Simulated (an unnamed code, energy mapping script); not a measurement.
# MnSb in the NiAs structure: exchange couplings from total energies

Aim: the exchange couplings of MnSb in the NiAs structure from the energies of a few collinear orders, and the ordering temperature that they give.

Program: the unnamed code. Level of theory: LDA with U = 5.2 eV on Mn d, ortho-atomic projectors; plane waves, U on orthogonalised atomic orbitals unless named otherwise, collinear spin, no spin–orbit coupling. Results are calculated unless marked as measured.

## 1. The structure

The structure is hexagonal, space group P6_3/mmc (No. 194). Conventional cell: a = 4.281 Å, b = 4.281 Å, c = 6.239 Å, α = 90.00°, β = 90.00°, γ = 120.00°. Nearest to Mn lie 6 Sb at 2.92 Å and 2 Mn at 3.12 Å. Nearest to Sb lie 6 Mn at 2.92 Å. NiAs prototype, lattice guessed from radii. Farther neighbours are not listed.

This cell was built for the study (NiAs prototype, lattice guessed from radii), not taken from an experiment; the compound need not form in this structure.

The cell was relaxed beforehand in the unnamed code under PBE with U = 4.6 eV on Mn d, ortho-atomic projectors, from parallel moments.

A Hubbard U penalises fractional filling of the shell. It raises the cost of virtual hops to the neighbours, so couplings that rest on such hops usually weaken.

## 2. A first run with parallel moments

One run in the crystal's own cell, under PBEsol with U = 4.4 eV on Mn d, ortho-atomic projectors, shows which elements keep a moment. Transition or f elements with 0.3 μB or more enter the spin model; moments induced on other atoms do not.

Input file input.yaml:

```yaml
crystal:
  lattice:
    - [4.281413747, 0.0, 0.0]
    - [-2.140706874, 3.707813069, 0.0]
    - [0.0, 0.0, 6.239429216]
  atoms:
    - { symbol: Mn, position: [0.0, 0.0, 0.0], spin: 3.5 }
    - { symbol: Mn, position: [0.0, 0.0, 0.5], spin: 3.5 }
    - { symbol: Sb, position: [0.333333333, 0.666666667, 0.25] }
    - { symbol: Sb, position: [0.666666667, 0.333333333, 0.75] }
magnetization:
  spin_polarized: true
kpoints:
  mp_grid: { grid: [10, 10, 6] }
hamiltonian:
  xc: pbesol
  hubbard:
    sites: [{ species: Mn, l: d, u_eff: 4.4 }]
    projectors: ortho-atomic
scf:
  occupations: { method: fermi_dirac, width: 0.1 }
output:
  eigenvalues: true
```

Run with:

```
> dft run input.yaml --threads 4 --pin off --max-ram 8192MiB --backend cpu --events-out ev --progress --plain --runs-dir out
```

Numbers of over 12 decimals in the logs are rounded to 6 here.

The program printed:

```text
Engine: dft, aarch64-unknown-linux-gnu
Pseudopotentials: kind: paw
Pseudopotential: Mn, paw, valence charge 15, recommended cutoff 420 eV (normal), Mn.paw
Pseudopotential: Sb, paw, valence charge 15, recommended cutoff 420 eV (normal), Sb.paw
Functional definition: PBEsol
  exchange = pbesol_x
  correlation = pbesol_c
Crystal: 4 atoms, lattice volume = 99.049 Å³
Basis set: ecut = 420 eV, 1935 PW (Γ)
Bands: 41, of which v1, the nominal top of the filled ones, is band 30 counted from 1 (29 counted from 0)
Symmetry: 24 space group operations
Space group: P63/mmc (ITA 194), of the structure as read, at distance tolerance 4.6e-5 Å
Magnetic group: BNS 194.263 (UNI 1493), of the structure as read, at distance tolerance 4.6e-5 Å
k-points: 56 of 600
Non-local potential: Mn, projectors of the file, l = 0: 3, l = 1: 2, l = 2: 3, l = 3: 1
Non-local potential: Sb, projectors of the file, l = 0: 2, l = 1: 2, l = 2: 2, l = 3: 2
PAW form: soft (Blöchl's): semilocal exchange-correlation on the pseudo side does not see the compensation charge
PAW frozen core: Mn, regenerated for the run's functional, and the local potential with it (the file was generated under x = pbe(κ = 0.804, μ = 0.219515), c = pbe(β = 0.066725))
PAW frozen core: Sb, regenerated for the run's functional, and the local potential with it (the file was generated under x = pbe(κ = 0.804, μ = 0.219515), c = pbe(β = 0.066725))
PAW one-centre angular grid: Mn, 590 points (default); XC on 64 Gauss nodes
PAW one-centre angular grid: Sb, 590 points (default); XC on 64 Gauss nodes
Initial density: superposition of atomic densities (chi_scale 0.1, normalization cell)
Starting moments: Σ|m| = 7 μB on 2 of 4 sites
Initial wavefunctions: pseudopotential atomic-orbital guess
Functional: x = pbesol(κ = 0.804, μ = 0.123457), c = pbesol(β = 0.046)
iter 1 solved again at ethr=8.65e-4 eV; its pass at ethr=3.10e-3 eV (dr2=5.19e-1 eV) is discarded
SCF iter   1: F=—  HF=-20548.207028 eV  |F-HF|=—  |Δ(HF+E_count)|=         —  Δρ=5.62e-2 (↑5.62e-2 ↓4.03e-2)  dr2=5.23e-1  dr2_m=2.04e0  M=8.187 μB ∫|m|=9.059 μB  β_m=1.00  ethr=8.65e-4  ⟨swp⟩=1.1  Hψ=23559  notcnv=0
preconditioner: auto → Kerker (q_TF=auto, 2.510 Å⁻¹)  [metal: Δε(μ)=0.017 eV  Ē_g=7.688 eV  σ=0.100 eV  W_gap=0.04  n_scr=22 (ndim 8)  ℏωp=18.3 eV  f_vac=0.000  D(μ)=1.56/eV (n_scr^D=2)]
spin=Collinear: Kerker preconditioning applied to the charge; magnetization (m = ρ↑ − ρ↓) channel mixes plain (no charge-response kernel on spin).
SCF iter   2: F=—  HF=-20548.499069 eV  |F-HF|=—  |Δ(HF+E_count)|=   2.92e-1  Δρ=8.65e-3 (↑8.54e-3 ↓8.65e-3)  dr2=1.20e-1  dr2_m=3.36e-2  M=8.230 μB ∫|m|=9.550 μB  β_m=1.00  ethr=8.65e-4  ⟨swp⟩=2.6  Hψ=9341  notcnv=0  defer=1
[...]
SCF iter   9: F=—  HF=-20549.917972 eV  |F-HF|=—  |Δ(HF+E_count)|=   4.12e-5  Δρ=4.50e-4 (↑4.50e-4 ↓1.71e-4)  dr2=8.88e-5  dr2_m=7.51e-5  M=8.284 μB ∫|m|=9.902 μB  β_m=0.75  ethr=4.37e-7  ⟨swp⟩=2.0  Hψ=7732  notcnv=0  defer=83
SCF iter  10: F=—  HF=-20549.917954 eV  |F-HF|=—  |Δ(HF+E_count)|=   1.72e-5  Δρ=4.40e-5 (↑4.40e-5 ↓4.06e-5)  dr2=1.37e-5  dr2_m=2.19e-7  M=8.284 μB ∫|m|=9.904 μB  β_m=0.81  ethr=1.48e-7  ⟨swp⟩=2.0  Hψ=7741  notcnv=0  defer=96
SCF iter  11: F=—  HF=-20549.917953 eV  |F-HF|=—  |Δ(HF+E_count)|=   1.67e-6  Δρ=2.04e-5 (↑1.48e-5 ↓2.04e-5)  dr2=1.07e-6  dr2_m=1.29e-7  M=8.284 μB ∫|m|=9.904 μB  β_m=0.90  ethr=2.28e-8  ⟨swp⟩=2.0  Hψ=5243  notcnv=0  defer=96
SCF iter  12: F=—  HF=-20549.917953 eV  |F-HF|=—  |Δ(HF+E_count)|=   3.83e-7  Δρ=5.23e-6 (↑5.23e-6 ↓5.03e-6)  dr2=1.47e-7  dr2_m=7.94e-10  M=8.284 μB ∫|m|=9.904 μB  β_m=0.95  ethr=1.79e-9  ⟨swp⟩=2.0  Hψ=5762  notcnv=0  defer=96
SCF iter  13: F=-20549.917953 eV  HF=-20549.917953 eV  |F-HF|=3.17e-10  |Δ(HF+E_count)|=   1.31e-8  Δρ=2.50e-6 (↑2.50e-6 ↓2.16e-6)  dr2=2.25e-8  dr2_m=9.08e-11  M=8.284 μB ∫|m|=9.904 μB  ethr=1.67e-10  ⟨swp⟩=6.0  Hψ=11775  notcnv=0
SCF 1 converged in 13 iterations: F = -20549.917953 eV  dr2 = 2.25e-8
[...]
SCF converged after 13 iterations
Magnetization: 8.2841 μB (34.1420 up, 25.8580 down)
Absolute magnetization: 9.9119 μB (∫|ρ↑−ρ↓|, with the PAW one-centre terms)
Spin contamination: 0.8300 ħ² per cell (⟨S²⟩ above its minimum at these occupations)
Per-site moments (μB) at R_I (Å): [(4.406045, 1.205695), (4.406045, 1.205695), (-0.258945, 1.205695), (-0.258945, 1.205695)]
Free energy (F): -20549.917953 eV
Harris-Foulkes:  -20549.917953 eV  (|F-HF|=3.17e-10)
Internal energy: -20549.872345 eV  (E = F + TS)
E sigma→0 (E₀):  -20549.895149 eV
Entropy (-TS):   -0.045609 eV (-11.402 meV/atom)
Fermi energy:    9.976415 eV
--- Per-component energies (eV) ---
  E_band       = -985.873898
  E_kinetic    = 1008.376417
  E_local      = -7857.730056  (includes V_loc(G=0)·N_el)
  E_nonlocal   = 1233.804154
  E_hartree    = 3362.419048
  E_xc         = -493.335389
  E_vxc        = -473.648545  (∫ρ·V_xc dr)
  E_hubbard    = 1.926805  (on-site DFT+U / exact-exchange correction)
  E_vhub       = -19.765528  (the Hubbard potential's part of the band-sum identity)
  E_paw        = -11552.352843  (= ΣΔE_a)
  E_vpaw       = -1601.752449  (= ΣTr[D̂ρ^β])
  E_aug_tail   = -0.000023  (compensation charges beyond the density's cutoff)
  E_ewald      = -6253.983473
  E_core_change = 1.003015  (= ΣΔE_core)
  E_smearing   = -0.045609  (= −TS)
  E_closure    = 0.000000  (closes the sum)
  Σ components = -20549.917953   (vs F -20549.917953, Δ=0.00e0)
--- Band table (eV; the first three rows and the last of 112) ---
  k-point 0 ↑: bands = [... 26 lower, 4.3725, 4.3725, 4.7613, 4.7613, 6.5279, 10.4440, 10.4440, 11.4189, ... 7 higher]
  k-point 1 ↑: bands = [... 26 lower, 4.3501, 4.3501, 4.7020, 4.7020, 6.7212, 10.5435, 10.5435, 11.1003, ... 7 higher]
  k-point 2 ↑: bands = [... 26 lower, 4.2862, 4.2862, 4.5526, 4.5526, 7.3783, 9.7695, 10.7944, 10.7944, ... 7 higher]
  k-point 55 ↓: bands = [... 26 lower, 12.1151, 12.1151, 12.3086, 12.3086, 12.6375, 12.6375, 13.0063, 13.0063, ... 7 higher]
Occupation matrices written to <dir>
```

Run time: 15 s. Hardware: 4 threads of Arm Neoverse V1, shared host; peak memory 0.7 GiB.

Reading the cycles: dr2 is the Hartree energy of the density residual (eV), the measure of convergence; HF is the Harris–Foulkes estimate of the energy, which meets the free energy F at convergence.

Spin moment in the sphere by atom:

| atom | spin moment in the sphere (μB) |
| --- | --- |
| Mn1 | 4.41 |
| Mn2 | 4.41 |
| Sb3 | -0.26 |
| Sb4 | -0.26 |

The run ends ferromagnetic; Mn carries the moments.

## 3. One set of occupation matrices for all orders

A corrected shell can settle in several orbital fillings. One parallel run, with an occupation width a fifth wider than the orders use, therefore is to supply the occupation matrices. All orders start from them.

input.yaml, as its differences from that of step 2:

```diff
@@ -15,8 +15,8 @@
 hamiltonian:
-  xc: pbesol
+  xc: lda
   hubbard:
-    sites: [{ species: Mn, l: d, u_eff: 4.4 }]
+    sites: [{ species: Mn, l: d, u_eff: 5.2 }]
     projectors: ortho-atomic
 scf:
-  occupations: { method: fermi_dirac, width: 0.1 }
+  occupations: { method: fermi_dirac, width: 0.144 }
 output:
```

The program printed:

```text
band count auto-derived: 42 (N_el = 60.0; filled up to band 30; 41 by the electrons, moments and atoms)
[...]
Crystal: 4 atoms, lattice volume = 99.049 Å³
Basis set: ecut = 420 eV, 1935 PW (Γ)
Bands: 42, of which v1, the nominal top of the filled ones, is band 30 counted from 1 (29 counted from 0)
Symmetry: 24 space group operations
[...]
k-points: 56 of 600
[...]
Starting moments: Σ|m| = 7 μB on 2 of 4 sites
[...]
SCF iter  14: F=-20349.044384 eV  HF=-20349.044384 eV  |F-HF|=4.50e-9  |Δ(HF+E_count)|=   6.40e-9  Δρ=1.36e-6 (↑1.36e-6 ↓1.00e-6)  dr2=6.85e-9  dr2_m=7.25e-11  M=8.399 μB ∫|m|=9.844 μB  ethr=7.03e-11  ⟨swp⟩=1.0  Hψ=13136  notcnv=0
SCF 1 converged in 14 iterations: F = -20349.044384 eV  dr2 = 6.85e-9
[...]
SCF converged after 14 iterations
an eigenvalue changed by more than its tolerance at an iteration that met the thresholds in force, so the SCF went on 1 time: the last check found none over its tolerance
Magnetization: 8.3991 μB (34.1995 up, 25.8005 down)
Absolute magnetization: 9.8503 μB (∫|ρ↑−ρ↓|, with the PAW one-centre terms)
[...]
Per-site moments (μB) at R_I (Å): [(4.420404, 1.205695), (4.420404, 1.205695), (-0.237583, 1.205695), (-0.237583, 1.205695)]
Free energy (F): -20349.044384 eV
[...]
Internal energy: -20348.940150 eV  (E = F + TS)
E sigma→0 (E₀):  -20348.992267 eV
Entropy (-TS):   -0.104234 eV (-26.058 meV/atom)
Fermi energy:    9.806715 eV
[...]
--- Band table (eV; the first three rows and the last of 112) ---
  k-point 0 ↑: bands = [... 26 lower, 3.7945, 3.7945, 4.1638, 4.1638, 6.1883, 10.2097, 10.2097, 11.1506, ... 8 higher]
  k-point 1 ↑: bands = [... 26 lower, 3.7729, 3.7729, 4.1070, 4.1070, 6.4129, 10.3049, 10.3049, 10.8394, ... 8 higher]
  k-point 2 ↑: bands = [... 26 lower, 3.7110, 3.7110, 3.9633, 3.9633, 7.1173, 9.5188, 10.5452, 10.5452, ... 8 higher]
  k-point 55 ↓: bands = [... 26 lower, 12.0353, 12.0353, 12.2211, 12.2211, 12.5454, 12.5454, 12.9002, 12.9002, ... 8 higher]
Occupation matrices written to <dir>
```

The job ended after 15 s (4 threads; peak memory 0.7 GiB; 55 s of CPU time).

This step gave:

```yaml
final_state: ferromagnetic
electrons_in_the_corrected_shells: 5.356, 5.356 e
largest_moment: 4.42 μB
```

## 4. Order 1: parallel, cell A of 4 atoms

Each cell gets its own parallel run on the same mesh, so that most of the mesh error cancels in the differences.

input.yaml, the sections that differ from step 3:

```yaml
hamiltonian:
  xc: lda
  hubbard:
    sites:
      - { species: Mn, l: d, u_eff: 5.2 }
      - { site: 0, l: d, u_eff: 5.2, starting_ns: [{ spin: up, occupation_matrix: mn1_major }, { spin: down, occupation_matrix: mn1_minor }] }
      - { site: 1, l: d, u_eff: 5.2, starting_ns: [{ spin: up, occupation_matrix: mn2_major }, { spin: down, occupation_matrix: mn2_minor }] }
    projectors: ortho-atomic
    occupation_matrices:
      mn1_major:
        matrix:
          - [0.994, 0.0, 0.0, 0.0, 0.0]
          - [0.0, 0.985, 0.0, 0.0, -0.009]
          - [0.0, 0.0, 0.985, -0.009, 0.0]
          - [0.0, 0.0, -0.009, 0.989, 0.0]
          - [0.0, -0.009, 0.0, 0.0, 0.989]
      mn1_minor:
        matrix:
          - [0.041, 0.0, 0.0, 0.0, 0.0]
          - [0.0, 0.114, 0.0, 0.0, 0.066]
          - [0.0, 0.0, 0.114, 0.066, 0.0]
          - [0.0, 0.0, 0.066, 0.073, 0.0]
          - [0.0, 0.066, 0.0, 0.0, 0.073]
      mn2_major:
        matrix:
          - [0.994, 0.0, 0.0, 0.0, 0.0]
          - [0.0, 0.985, 0.0, 0.0, 0.009]
          - [0.0, 0.0, 0.985, 0.009, 0.0]
          - [0.0, 0.0, 0.009, 0.989, 0.0]
          - [0.0, 0.009, 0.0, 0.0, 0.989]
      mn2_minor:
        matrix:
          - [0.041, 0.0, 0.0, 0.0, 0.0]
          - [0.0, 0.114, 0.0, 0.0, -0.066]
          - [0.0, 0.0, 0.114, -0.066, 0.0]
          - [0.0, 0.0, -0.066, 0.073, 0.0]
          - [0.0, -0.066, 0.0, 0.0, 0.073]
scf:
  occupations: { method: fermi_dirac, width: 0.12 }
output:
  eigenvalues: true
  write_density: true
  write_potential: true
  elf: true
  volumetric_format: npy
# crystal, magnetization, kpoints: as in step 3
```

The program printed:

```text
[...]
Crystal: 4 atoms, lattice volume = 99.049 Å³
Basis set: ecut = 420 eV, 1935 PW (Γ)
Bands: 41, of which v1, the nominal top of the filled ones, is band 30 counted from 1 (29 counted from 0)
Symmetry: 24 space group operations
[...]
k-points: 56 of 600
[...]
Starting moments: Σ|m| = 7 μB on 2 of 4 sites
[...]
SCF iter  13: F=-20349.028567 eV  HF=-20349.028567 eV  |F-HF|=8.24e-9  |Δ(HF+E_count)|=   5.79e-8  Δρ=2.14e-6 (↑1.87e-6 ↓2.14e-6)  dr2=1.70e-8  dr2_m=1.58e-10  M=8.380 μB ∫|m|=9.849 μB  ethr=1.67e-10  ⟨swp⟩=5.0  Hψ=12591  notcnv=0
SCF 1 converged in 13 iterations: F = -20349.028567 eV  dr2 = 1.70e-8
[...]
SCF converged after 13 iterations
Magnetization: 8.3801 μB (34.1901 up, 25.8099 down)
Absolute magnetization: 9.8559 μB (∫|ρ↑−ρ↓|, with the PAW one-centre terms)
[...]
Per-site moments (μB) at R_I (Å): [(4.418158, 1.205695), (4.418158, 1.205695), (-0.241176, 1.205695), (-0.241176, 1.205695)]
Free energy (F): -20349.028567 eV
[...]
Internal energy: -20348.957081 eV  (E = F + TS)
E sigma→0 (E₀):  -20348.992824 eV
Entropy (-TS):   -0.071486 eV (-17.872 meV/atom)
Fermi energy:    9.794453 eV
[...]
--- Specified on-site occupations, and those of the state reported ---
  electrons in the specified blocks: 10.7140 specified, 10.7153 found
  site 0 (l=d) ↓: largest change of an orbital's occupation 0.0010; electrons 0.4150 specified, 0.4163 found; spectral distance 0.0015
[...]
site 0 (l=d) ↑: largest change of an orbital's occupation 0.0004; electrons 4.9420 specified, 4.9413 found; spectral distance 0.0005
[...]
--- Band table (eV; the first three rows and the last of 112) ---
  k-point 0 ↑: bands = [... 26 lower, 3.7974, 3.7974, 4.1672, 4.1672, 6.1907, 10.2115, 10.2115, 11.1524, ... 7 higher]
  k-point 1 ↑: bands = [... 26 lower, 3.7758, 3.7758, 4.1103, 4.1103, 6.4151, 10.3067, 10.3067, 10.8413, ... 7 higher]
  k-point 2 ↑: bands = [... 26 lower, 3.7139, 3.7139, 3.9665, 3.9665, 7.1193, 9.5207, 10.5471, 10.5471, ... 7 higher]
  k-point 55 ↓: bands = [... 26 lower, 12.0332, 12.0332, 12.2212, 12.2212, 12.5457, 12.5457, 12.9006, 12.9006, ... 7 higher]
Occupation matrices written to <dir>
```

Wall time 13 s (4 threads); peak memory 0.68 GiB.

Spin moment in the sphere by atom:

| atom | spin moment in the sphere (μB) |
| --- | --- |
| Mn1 | 4.42 |
| Mn2 | 4.42 |
| Sb3 | -0.24 |
| Sb4 | -0.24 |

The run ends ferromagnetic.

Spin density in the ac plane at fractional y = 0.000, with atoms of Mn within 0.2 Å of it.

Values in e/Å³, 20 rows by 14 columns, each cell a mean:
```
5.3 2.8 0.7 0.2 0.0 0.0 0.0 0.0 0.0 0.0 0.1 0.3 1.3 3.8
1.7 1.0 0.3 0.1 0.0 0.0 0.0 0.0 0.0 0.0 0.0 0.1 0.5 1.2
0.3 0.2 0.1 0.0 0.0 0.0 0.0 0.0 0.0 0.0 0.0 0.1 0.1 0.3
0.1 0.1 0.0 0.0 0.0 0.0 0.0 0.0 0.0 0.0 0.0 0.0 0.0 0.1
0.0 0.0 0.0 0.0 0.0 0.0 0.0 0.0 0.0 0.0 0.0 0.0 0.0 0.0
0.1 0.0 0.0 0.0 0.0 0.0 0.0 0.0 0.0 0.0 0.0 0.0 0.0 0.0
0.2 0.1 0.1 0.0 0.0 0.0 0.0 0.0 0.0 0.0 0.0 0.0 0.1 0.2
0.9 0.5 0.2 0.1 0.0 0.0 0.0 0.0 0.0 0.0 0.0 0.1 0.3 0.7
3.9 2.1 0.5 0.1 0.0 0.0 0.0 0.0 0.0 0.0 0.1 0.2 1.0 2.8
7.6 4.0 0.9 0.2 0.1 0.0 0.0 0.0 0.0 0.0 0.1 0.3 1.7 5.4
5.3 2.8 0.7 0.2 0.0 0.0 0.0 0.0 0.0 0.0 0.1 0.3 1.3 3.8
1.7 1.0 0.3 0.1 0.0 0.0 0.0 0.0 0.0 0.0 0.0 0.1 0.5 1.2
0.3 0.2 0.1 0.0 0.0 0.0 0.0 0.0 0.0 0.0 0.0 0.1 0.1 0.3
0.1 0.1 0.0 0.0 0.0 0.0 0.0 0.0 0.0 0.0 0.0 0.0 0.0 0.1
0.0 0.0 0.0 0.0 0.0 0.0 0.0 0.0 0.0 0.0 0.0 0.0 0.0 0.0
0.1 0.0 0.0 0.0 0.0 0.0 0.0 0.0 0.0 0.0 0.0 0.0 0.0 0.0
0.2 0.1 0.1 0.0 0.0 0.0 0.0 0.0 0.0 0.0 0.0 0.0 0.1 0.2
0.9 0.5 0.2 0.1 0.0 0.0 0.0 0.0 0.0 0.0 0.0 0.1 0.3 0.7
3.9 2.1 0.5 0.1 0.0 0.0 0.0 0.0 0.0 0.0 0.1 0.2 1.0 2.8
7.6 4.0 0.9 0.2 0.1 0.0 0.0 0.0 0.0 0.0 0.1 0.3 1.7 5.4
```
Columns run along a (4.3 Å), rows up along c (6.2 Å). Atoms in or near the plane, at fractional coordinates: Mn at (0.00, 0.00), Mn at (0.00, 0.50).

ELF in the ac plane at fractional y = 0.000, with atoms of Mn within 0.2 Å of it. It is the smooth field of the valence electrons, not physical close to the nuclei.

Ten even steps from '0' (0.15) to '9' (0.88), each cell a mean:
```
97300111110058
54101233321024
10013444442000
00134544454200
01235544454310
00134544454210
00024444443100
32002333331013
86200121210047
98400000100169
97300111110058
54101233321024
10013444442000
00134544454200
01235544454310
00134544454210
00024444443100
32002333331013
86200121210047
98400000100169
```
Columns run along a (4.3 Å), rows up along c (6.2 Å). Atoms in or near the plane, at fractional coordinates: Mn at (0.00, 0.00), Mn at (0.00, 0.50).

[end of part 1 of 3]

[Logs and program files are shortened in this print: banners, set-up blocks, solver, clock and traceback lines can be left out without a mark of their own.]

[Logs are printed without paths, hosts, clocks, repeated set-up lines and the standing remarks that a program may print on its own settings, such as how far it seeks lower states.]

[Hosts, paths, dates, database ids (printed as entryN), source tags and the programs' standing remarks are cut or masked in the printed files.]

[Where a cell is said to come from a database of computed structures, the database is the Materials Project.]
